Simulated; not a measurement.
# What other settings do to the phonons of Sn2C (model cell, started as antifluorite), part 2 of 2

Aim: a phonon run on Sn2C (model cell, started as antifluorite) at the usual settings, then tests of other inputs against it.

DFT PBEsol, scalar-relativistic, plane waves, PAW.

So far, highest frequency on the path or at a solved wavevector (cm⁻¹): step 3 (response at finite wavevector) 139.

The structure was built from a prototype and need not be the compound's stable phase.

**5. Test: a typed displacement of 0.03 Å**

The change under test: a typed displacement of 0.03 Å. A short step drowns in force noise and a long one picks up anharmonic terms. Against the base run the input also has finite displacements, to which this key belongs, in place of linear response, in a 2×2×2 supercell.

File input.yaml:

```yaml
crystal:
  lattice:
    - [0.0, 3.1280718686, 3.1280718686]
    - [3.1280718686, 0.0, 3.1280718686]
    - [3.1280718686, 3.1280718686, 0.0]
  atoms:
    - { symbol: C, position: [0.0, 0.0, 0.0] }
    - { symbol: Sn, position: [0.25, 0.25, 0.25] }
    - { symbol: Sn, position: [0.75, 0.75, 0.75] }
kpoints:
  mp_grid: { grid: [12, 12, 12] }
hamiltonian:
  xc: pbesol
scf:
  occupations: { method: methfessel_paxton, width: 0.2 }
output:
  eigenvalues: true
phonons:
  method: fd
  supercell: [2, 2, 2]
  temperatures: { t_max: 1000, t_step: 50 }
  qpath:
    path:
      - [[0.0, 0.0, 0.0], [0.5, 0.0, 0.5], [0.625, 0.25, 0.625]]
      - [[0.375, 0.375, 0.75], [0.0, 0.0, 0.0], [0.5, 0.5, 0.5], [0.5, 0.25, 0.75], [0.5, 0.0, 0.5]]
    npoints: 10
  amplitude: 0.03
```

Run with:

```sh
dft run input.yaml --threads 4 --pin off --max-ram 7168MiB --backend cpu --events-out ev --progress --plain --runs-dir out
```

Numbers of over 12 decimals in the logs are rounded to 6 here.

Log:

```text
Warning: phonons: the dynamical matrix that this run interpolates holds no multipole term above the dipole-dipole one, and a site of this crystal is no centre of inversion, so its interpolated transverse optical and acoustic branches and sound speeds can stay off near Gamma, and the density of states and the thermodynamics with them. What a run solves at a wave vector of phonons.qpoints, Gamma apart, where the deck admits one, is free of this, and under fd what a larger phonons.supercell samples
Engine: dft, aarch64-unknown-linux-gnu
Pseudopotentials: kind: paw
Pseudopotential: C, paw, valence charge 4, recommended cutoff 420 eV (normal), C.paw
Pseudopotential: Sn, paw, valence charge 14, recommended cutoff 420 eV (normal), Sn.paw
Functional definition: PBEsol
  exchange = pbesol_x
  correlation = pbesol_c
Crystal: 24 atoms, lattice volume = 489.723 Å³
Basis set: ecut = 420 eV, 9577 PW (Γ), exchange–correlation on 120×120×120 points (8 copies of the dense FFT grid, shifted against one another)
Bands: 157, of which v1, the nominal top of the filled ones, is band 128 counted from 1 (127 counted from 0)
Symmetry: 384 space group operations
k-points: 16 of 216
Non-local potential: C, projectors of the file, l = 0: 2, l = 1: 2, l = 2: 1
Non-local potential: Sn, projectors of the file, l = 0: 2, l = 1: 2, l = 2: 2, l = 3: 2
PAW form: soft (Blöchl's): semilocal exchange-correlation on the pseudo side does not see the compensation charge
PAW frozen core: C, regenerated for the run's functional, and the local potential with it (the file was generated under x = pbe(κ = 0.804, μ = 0.219515), c = pbe(β = 0.066725))
PAW frozen core: Sn, regenerated for the run's functional, and the local potential with it (the file was generated under x = pbe(κ = 0.804, μ = 0.219515), c = pbe(β = 0.066725))
PAW one-centre angular grid: C, 110 points (default); XC on 64 Gauss nodes
PAW one-centre angular grid: Sn, 590 points (default); XC on 64 Gauss nodes
Initial density: handed on by an earlier stage of this run
Initial wavefunctions: those handed on with the density
Functional: x = pbesol(κ = 0.804, μ = 0.123457), c = pbesol(β = 0.046)
SCF iter   1: F=—  HF=-97137.521854 eV  |F-HF|=—  |Δ(HF+E_count)|=         —  Δρ=2.34e-7  dr2=1.98e-10  ethr=3.91e-12  ⟨swp⟩=3.0  Hψ=6407  notcnv=0
preconditioner: auto → Kerker (q_TF=auto, 2.449 Å⁻¹)  [metal: Δε(μ)=0.053 eV  Ē_g=17.503 eV  σ=0.200 eV  W_gap=0.22  n_scr=112 (ndim 8)  ℏωp=26.8 eV  f_vac=0.000  D(μ)=4.73/eV (n_scr^D=14)]
SCF iter   2: F=-97137.521854 eV  HF=-97137.521854 eV  |F-HF|=4.37e-11  |Δ(HF+E_count)|=  2.91e-11  S|Δr|=    0.00e0  Δρ=1.31e-7  dr2=6.55e-11  ethr=1.00e-12  ⟨swp⟩=3.0  Hψ=6676  notcnv=0
SCF 1 converged in 2 iterations: F = -97137.521854 eV  dr2 = 6.55e-11
[...]
Bands: 20, of which v1, the nominal top of the filled ones, is band 16 counted from 1 (15 counted from 0)
Symmetry: 48 space group operations
k-points: 72 of 1728
[...]
eigensolver tolerance schedule: the retry pair's looser diagonalisation over-reported the residual by 96701.39 of it (diagonalisation noise at an unbounded share of the residual, at the tolerance the schedule requests for it); recorded, not acted on — ethr = c·dr2/N_el stays at c = 1.0e-1
[...]
SCF 2 converged in 2 iterations: F = -12142.190232 eV  dr2 = 5.09e-10
[...]
phonons: the bands overlap, so this run is a metal and interpolates without the dipole-dipole term. If the crystal is really an insulator or semiconductor, its LO-TO splitting is missing
Symmetry: 8 space group operations
k-points: 30 of 216 (time reversal used)
[...]
SCF 3 converged in 9 iterations: F = -97137.522700 eV  dr2 = 1.10e-11
[...]
Symmetry: 4 space group operations
k-points: 46 of 216 (time reversal used)
[...]
SCF 4 converged in 9 iterations: F = -97137.520300 eV  dr2 = 1.45e-11
[...]
the harmonic batch is solved at displacements of 0.015 Å and a dr2 threshold of 1.0e-9 eV too, to whose constants those of the typed 0.03 Å and 1.0e-9 eV are held (scf.occupations.method, Limitations)
[...]
SCF 5 converged in 2 iterations: F = -97137.521854 eV  dr2 = 6.55e-11
[...]
```

The job ended after 4 min (4 threads of Arm Neoverse V2, shared host; peak memory 3.8 GiB).

The run was cut off at the time limit after its SCF cycle had converged; no result of it is taken.

The program's message: “Warning: render”

**6. Test: coarser exchange-correlation grid**

The change under test: coarser exchange-correlation grid. A coarse grid for exchange and correlation breaks translation symmetry slightly, which shows in the acoustic modes. Against the base run the input also has a 2×2×2 q mesh.

Edit input.yaml of step 5 so:

```diff
@@ -18,4 +18,4 @@
 phonons:
-  method: fd
-  supercell: [2, 2, 2]
+  method: dfpt
+  qmesh: [2, 2, 2]
   temperatures: { t_max: 1000, t_step: 50 }
@@ -26,2 +26,3 @@
     npoints: 10
-  amplitude: 0.03
+basis:
+  xc_grid: 1
```

Log:

```text
[...]
Crystal: 3 atoms, lattice volume = 61.215 Å³
Basis set: ecut = 420 eV, 1243 PW (Γ)
Bands: 20, of which v1, the nominal top of the filled ones, is band 16 counted from 1 (15 counted from 0)
Symmetry: 48 space group operations
k-points: 72 of 1728
[...]
SCF iter   1: F=—  HF=-12142.222415 eV  |F-HF|=—  |Δ(HF+E_count)|=         —  Δρ=1.18e-2  dr2=1.53e-1  ethr=1.77e-3  ⟨swp⟩=5.3  Hψ=6734  notcnv=0
[...]
SCF iter  10: F=-12142.190234 eV  HF=-12142.190234 eV  |F-HF|=1.82e-12  |Δ(HF+E_count)|=  3.64e-12  S|Δr|=    0.00e0  Δρ=1.75e-8  dr2=1.50e-13  ethr=1.00e-12  ⟨swp⟩=5.1  Hψ=5630  notcnv=0
SCF 1 converged in 10 iterations: F = -12142.190234 eV  dr2 = 1.50e-13
[...]
SCF iter   6: F=-12142.190234 eV  HF=-12142.190234 eV  |F-HF|=1.27e-11  |Δ(HF+E_count)|=    0.00e0  S|Δr|=    0.00e0  Δρ=9.88e-8  dr2=6.73e-12  ethr=1.00e-12  ⟨swp⟩=2.0  Hψ=2509  notcnv=0
SCF 2 converged in 6 iterations: F = -12142.190234 eV  dr2 = 6.73e-12
[...]
SCF converged after 10 iterations
[...]
Free energy (F): -12142.190234 eV
[...]
Internal energy: -12142.192584 eV  (E = F + TS)
E sigma→0 (E₀):  -12142.190822 eV
Entropy (-TS):   0.002349 eV (0.783 meV/atom)
Fermi energy:    10.861169 eV
[...]
--- Band table (eV; the first three rows and the last of 72) ---
  k-point 0: bands = [... 12 lower, 8.9630, 8.9630, 8.9630, 8.9972, 10.1785, 10.1785, 10.1785, 15.5057]
  k-point 1: bands = [... 12 lower, 8.0411, 8.8062, 8.8062, 9.1663, 10.3832, 10.3832, 11.1900, 15.2203]
  k-point 2: bands = [... 12 lower, 6.9360, 8.5195, 8.5195, 9.6762, 10.7748, 10.7748, 12.3983, 14.7711]
  k-point 71: bands = [... 12 lower, 2.9053, 5.5280, 10.3992, 10.3992, 10.4952, 11.7341, 14.7453, 14.7453]
[...]
ASR residual: 1.251e-4 → 0.000e0 eV/Å²; symmetrization residual: 2.203e-5 eV/Å²
  ASR residual per site (eV/Å²): 1.25e-4 5.46e-6 5.46e-6
  Γ frequencies (cm⁻¹): -89.26 -89.26 -89.26 0.00 0.00 0.00 125.56 125.56 125.56
--- Phonons (arbitrary-q DFPT): 3 irreducible q on the 2×2×2 mesh ---
[...]
interpolated dispersion: 62 rows × 9 modes
[...]
```

Run time: 85 s. Hardware: 4 threads; peak memory 1.8 GiB.

Numbers from this step:

```yaml
sum_rule_residual_before_enforcement: 1.25e-4 eV/Å²
lowest_frequency_on_the_path: -263.4 cm⁻¹
lowest_mode_on_the_q_mesh_acoustic_modes_at_gamma_apart: -263.4 cm⁻¹
```

Frequencies (cm⁻¹) solved at each irreducible wavevector; negative means imaginary. Frequencies by wavevector, by row:

| q in reciprocal lattice units | star | mode 1 | mode 2 | mode 3 | mode 4 | mode 5 | mode 6 | mode 7 | mode 8 | mode 9 |
| --- | --- | --- | --- | --- | --- | --- | --- | --- | --- | --- |
| 0 0 0 | 1 | -89.3 | -89.3 | -89.3 | 0 | 0 | 0 | 125.6 | 125.6 | 125.6 |
| 0 0 -0.5 | 4 | -263.4 | -187.8 | -187.8 | 83.1 | 83.1 | 85.4 | 89.2 | 89.2 | 102.4 |
| 0 -0.5 -0.5 | 3 | -236.1 | -236.1 | -189.1 | -50.1 | -30.6 | -30.6 | 128.1 | 128.1 | 139.1 |

Patterns of degenerate modes are one choice out of their space. Modes at Γ, with each element's share of the kinetic energy (negative means imaginary):

```csv
mode,frequency (cm⁻¹),symmetry,C %,Sn %
1,-89.3,T1u,95,5
2,-89.3,T1u,95,5
3,-89.3,T1u,95,5
4,0.0,acoustic,5,95
5,0.0,acoustic,5,95
6,0.0,acoustic,5,95
7,125.6,T2g,0,100
8,125.6,T2g,0,100
9,125.6,T2g,0,100
```

With coarser exchange-correlation grid the modes at Γ move by less than 0.1 cm⁻¹.

**7. Results**

```json
{
 "highest optical mode at the zone centre (no LO-TO term), base": "126 cm⁻¹",
 "lowest optical zone-centre mode, base": "-89.3 cm⁻¹",
 "highest optical mode at the zone centre (no LO-TO term), coarser exchange-correlation grid": "126 cm⁻¹",
 "lowest optical zone-centre mode, coarser exchange-correlation grid": "-89.3 cm⁻¹"
}
```

In words: With a supercell key the run was refused at the start: a supercell asked of linear response. With a typed displacement of 0.03 Å the run was stopped at its time limit after 240 s, which says nothing on the setting. With coarser exchange-correlation grid the modes at Γ move by less than 0.1 cm⁻¹. The base run itself has imaginary modes: it ran to its end, but the structure is not a minimum. With no gap, or one that is small against the smearing, the frequencies hang on the k mesh and the smearing, most of all near Kohn anomalies. Spin-orbit coupling is left out, which can matter for the heavy elements here. The starting cell was built on a prototype and not taken from a measurement, so the phase need not exist. These are harmonic frequencies at zero temperature: anharmonic shifts, linewidths and thermal expansion are left out.

[Logs are printed without paths, hosts, clocks, repeated set-up lines and the standing remarks that a program may print on its own settings, such as how far it seeks lower states.]

[Hosts, paths, dates, database ids (printed as entryN), source tags and the programs' standing remarks are cut or masked in the printed files.]
